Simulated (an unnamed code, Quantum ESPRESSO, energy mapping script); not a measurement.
# CrTe in the zinc-blende structure: J from the energies of magnetic orders, part 2 of 2

How strongly do the moments of CrTe in the zinc-blende structure couple under LDA+U (3.85 eV), QE, GBRV? The plan is to run several orders and fit a Heisenberg model.

LDA with U = 3.85 eV on Cr d, ortho-atomic projectors; plane waves, U on orthogonalised atomic orbitals unless named otherwise, collinear spin, no spin–orbit coupling.

So far. Step 4 (Order 3: parallel, cell B of 4 atoms): The run ends ferromagnetic. For each magnetic atom its energy differs from the parallel run of the first cell by -0.58 meV, an error that one common reference would have brought in. Step 5 (Run 4 (compensated +−; cell B, 4 atoms)): The run ends antiferromagnetic, 271.31 meV a magnetic atom above the parallel order of its cell (energies taken at zero occupation width, not the printed F).

### Step 6. Order 5: parallel, cell C of 6 atoms

Level of this step: LDA with U = 3.85 eV on Cr d, ortho-atomic projectors, GBRV potentials (Quantum ESPRESSO).

A new cell needs its own zero of energy.

The input, pw.in:

```
&control
  calculation = 'scf'
  prefix = 'pw'
  outdir = './tmp/'
  pseudo_dir = './pseudo/'
  verbosity = 'low'
/
&system
  ibrav = 0
  nat = 6
  ntyp = 2
  ecutwfc = 45
  ecutrho = 360
  nbnd = 50
  occupations = 'smearing'
  smearing = 'fd'
  degauss = 0.00367493
  nspin = 2
  starting_magnetization(1) = 0.2143
/
&electrons
  conv_thr = 1.5e-08
  electron_maxstep = 120
  mixing_beta = 0.3
  mixing_mode = 'plain'
/
ATOMIC_SPECIES
  Cr 51.9961 Cr.upf
  Te 127.6000 Te.upf
CELL_PARAMETERS angstrom
  0.00000000 3.13401183 3.13401183
  -3.13401183 0.00000000 -3.13401183
  -6.26802366 -6.26802366 6.26802366
ATOMIC_POSITIONS crystal
  Cr 0.00000000 0.00000000 0.00000000
  Cr 0.33333333 0.66666667 0.66666667
  Cr 0.66666667 0.33333333 0.33333333
  Te 0.33333333 0.66666667 0.91666667
  Te 0.66666667 0.33333333 0.58333333
  Te 0.00000000 0.00000000 0.25000000
K_POINTS automatic
  8 8 3 0 0 0
HUBBARD {ortho-atomic}
U Cr-3d 3.85
```

On the command line:

```sh
$ OMP_NUM_THREADS=1 mpirun -n 8 pw.x -nk 8 -in pw.in > pw.out
```

The program printed:

```text
[banner, memory and clock lines left out]
Program PWSCF v.7.5 starts
[...]
unit-cell volume          =    1246.3779 (a.u.)^3
     number of atoms/cell      =            6
[...]
number of electrons       =        60.00
     number of Kohn-Sham states=           50
     kinetic-energy cutoff     =      45.0000  Ry
     charge density cutoff     =     360.0000  Ry
[...]
The total energy is F=E-TS. E is the sum of the following terms:
     one-electron contribution =    -411.08639782 Ry
     hartree contribution      =     219.11738216 Ry
     xc contribution           =    -110.29725103 Ry
     ewald contribution        =    -303.52772060 Ry
     Hubbard energy            =       0.26980953 Ry
     total magnetization       =    12.00 Bohr mag/cell
     absolute magnetization    =    14.07 Bohr mag/cell
     convergence has been achieved in  13 iterations
[key lines of the parts left out:]
!    total energy              =    -605.52653173 Ry
the Fermi energy is     5.3289 ev
```

The run ends ferromagnetic. For each magnetic atom its energy differs from the parallel run of the first cell by 2.71 meV, an error that one common reference would have brought in.

### Step 7. Run 6 (uncompensated ++−; cell C, 6 atoms)

This order reverses 4 of the 12 neighbours at 4.43 Å and 4 of the 6 neighbours at 6.27 Å, counted for an average magnetic atom.

Changes to pw.in since step 6:

```diff
@@ -10,6 +10,6 @@
   nat = 6
-  ntyp = 2
+  ntyp = 3
   ecutwfc = 45
   ecutrho = 360
-  nbnd = 50
+  nbnd = 47
   occupations = 'smearing'
@@ -19,2 +19,3 @@
   starting_magnetization(1) = 0.2143
+  starting_magnetization(2) = -0.2143
 /
@@ -27,3 +28,4 @@
 ATOMIC_SPECIES
-  Cr 51.9961 Cr.upf
+  Cr1 51.9961 Cr.upf
+  Cr2 51.9961 Cr.upf
   Te 127.6000 Te.upf
@@ -34,5 +36,5 @@
 ATOMIC_POSITIONS crystal
-  Cr 0.00000000 0.00000000 0.00000000
-  Cr 0.33333333 0.66666667 0.66666667
-  Cr 0.66666667 0.33333333 0.33333333
+  Cr1 0.00000000 0.00000000 0.00000000
+  Cr1 0.33333333 0.66666667 0.66666667
+  Cr2 0.66666667 0.33333333 0.33333333
   Te 0.33333333 0.66666667 0.91666667
@@ -43,2 +45,3 @@
 HUBBARD {ortho-atomic}
-U Cr-3d 3.85
+U Cr1-3d 3.85
+U Cr2-3d 3.85
```

The program printed:

```text
[banner, memory and clock lines left out]
Program PWSCF v.7.5 starts
[...]
unit-cell volume          =    1246.3779 (a.u.)^3
     number of atoms/cell      =            6
[...]
number of electrons       =        60.00
     number of Kohn-Sham states=           47
     kinetic-energy cutoff     =      45.0000  Ry
     charge density cutoff     =     360.0000  Ry
[...]
The total energy is F=E-TS. E is the sum of the following terms:
     one-electron contribution =    -410.98068073 Ry
     hartree contribution      =     219.02529254 Ry
     xc contribution           =    -110.28468748 Ry
     ewald contribution        =    -303.52772060 Ry
     Hubbard energy            =       0.27093056 Ry
     total magnetization       =     3.90 Bohr mag/cell
     absolute magnetization    =    13.85 Bohr mag/cell
     convergence has been achieved in  19 iterations
[key lines of the parts left out:]
!    total energy              =    -605.49935160 Ry
the Fermi energy is     5.2701 ev
```

The run ends ferrimagnetic, 123.57 meV a magnetic atom above the parallel order of its cell (energies taken at zero occupation width, not the printed F).

### Step 8. Mapping onto a Heisenberg model

Each energy difference is a sum of couplings weighted by the pairs that the order reverses. A few near shells are fitted to the differences by least squares. Energies are those extrapolated to zero occupation width, not the free energies F.

Energies from the parallel order of the same cell:

```
                      order  atoms  energy (meV a magnetic atom)  moments (μB)  moments kept as typed  opposed neighbours at 4.43, 6.27 Å
         parallel in cell A      4                          0.00          3.87                    yes                                0, 0
   compensated +− in cell A      4                        202.68          3.86                    yes                                6, 6
         parallel in cell B      4                          0.00          3.87                    yes                                0, 0
   compensated +− in cell B      4                        271.31          3.85                    yes                                8, 0
         parallel in cell C      6                          0.00          3.87                    yes                                0, 0
uncompensated ++− in cell C      6                        123.57  3.85 to 3.87                    yes                                4, 4
```

Fitted to E = −Σ J e·e over ordered pairs of unit vectors (J > 0 favours parallel moments):

| pair | distance (Å) | neighbours | J (meV) |
| --- | --- | --- | --- |
| Cr–Cr | 4.43 | 12 | 17.0 |
| Cr–Cr | 6.27 | 6 | -0.511 |

Adding the shell at 7.68 Å gives 20, -0.067 and -1.4 meV and a mean-field temperature of 1571 K, an exact solve that tests nothing.

In mean field these couplings order at 1550 K, at q = 0 (the pattern repeats with the chemical cell).

### Step 9. Ordering temperature by Monte Carlo

Mean field ignores fluctuations and overstates the ordering temperature, so the model is also sampled. The heat capacity peaks where order sets in.

Classical unit spins with these couplings on 10×10×10 copies of a cell that holds the lowest order (1000 spins), heat-bath sweeps, cooled from random directions, 904 sweeps to settle and 2712 measured at each temperature, averaged over 8 runs.

```
T (K)  order along the lowest pattern  net moment  heat capacity (k_B a spin)
  186                            0.95        0.95                        1.04
  318                            0.91        0.91                        1.05
  516                            0.84        0.84                        1.18
  649                            0.79        0.79                        1.23
  781                            0.73        0.73                        1.35
  979                            0.62        0.62                        1.65
 1111                            0.50        0.50                        2.01
 1177                            0.41        0.41                        2.35
 1243                            0.28        0.28                        2.13
 1375                            0.13        0.13                        0.73
 1573                            0.08        0.08                        0.36
 1706                            0.07        0.07                        0.27
```

The smoothed heat capacity peaks at 1168 K.

### Step 10. Against another level

```
                           quantity  this set  first set
                   J at 4.43 Å, meV      17.0       18.5
                   J at 6.27 Å, meV    -0.511     -0.830
ordering temperature, mean field, K      1550       1678
 heat-capacity peak, Monte Carlo, K      1168       1260
```

The coupling that led in the first set goes from 18.5 to 17.0 meV.

### Step 11. Results

* lowest order tried: parallel
* largest fitted value, Cr–Cr at 4.43 Å: 17.0 meV
* ordering temperature, mean field: 1550 K
* heat-capacity peak, Monte Carlo: 1168 K

**Reading.** Of the orders tried, CrTe in the zinc-blende structure prefers parallel moments under LDA+U (3.85 eV), QE, GBRV, and the heat capacity of the fitted model peaks near 1168 K (Monte Carlo, classical spins). The coupling at 4.43 Å is 0.92 times that of the first set. The largest fitted coupling is the Cr–Cr pair at 4.43 Å, ferromagnetic at 17 meV, across a ligand at about 109°. The orders also reverse pairs at 7.68 and 8.86 Å, which are not fitted, so the fitted values hold their part too. With 3 differences for 2 couplings the fit misses by 8.0 meV at most, a small part of the spread. In the fitted orders moments change by up to 0.48 % against the parallel run of the same cell, so their size stays put. Every order is gapless on its mesh at this level. In a metal exchange reaches farther, and a short model of fixed moments is less apt. Monte Carlo puts the peak at 0.75 of the mean-field temperature, since mean field leaves out fluctuations. In tests on simple cubic and body-centred models such peaks lay 5 to 6 % under the bulk value. The parallel order holds 4 μB a magnetic atom, spin 2; the common factor (S+1)/S would raise the classical 1168 K to 1753 K, a correction that often overshoots. The cell was built from a prototype and relaxed; a distortion that needs a larger cell, or another structure that the compound may prefer, is not captured.

[Logs and program files are shortened in this print: banners, set-up blocks, solver, clock and traceback lines can be left out without a mark of their own.]

[Logs are printed without paths, hosts, clocks, repeated set-up lines and the standing remarks that a program may print on its own settings, such as how far it seeks lower states.]

[Hosts, paths, dates, database ids (printed as entryN), source tags and the programs' standing remarks are cut or masked in the printed files.]

[Where a cell is said to come from a database of computed structures, the database is the Materials Project.]
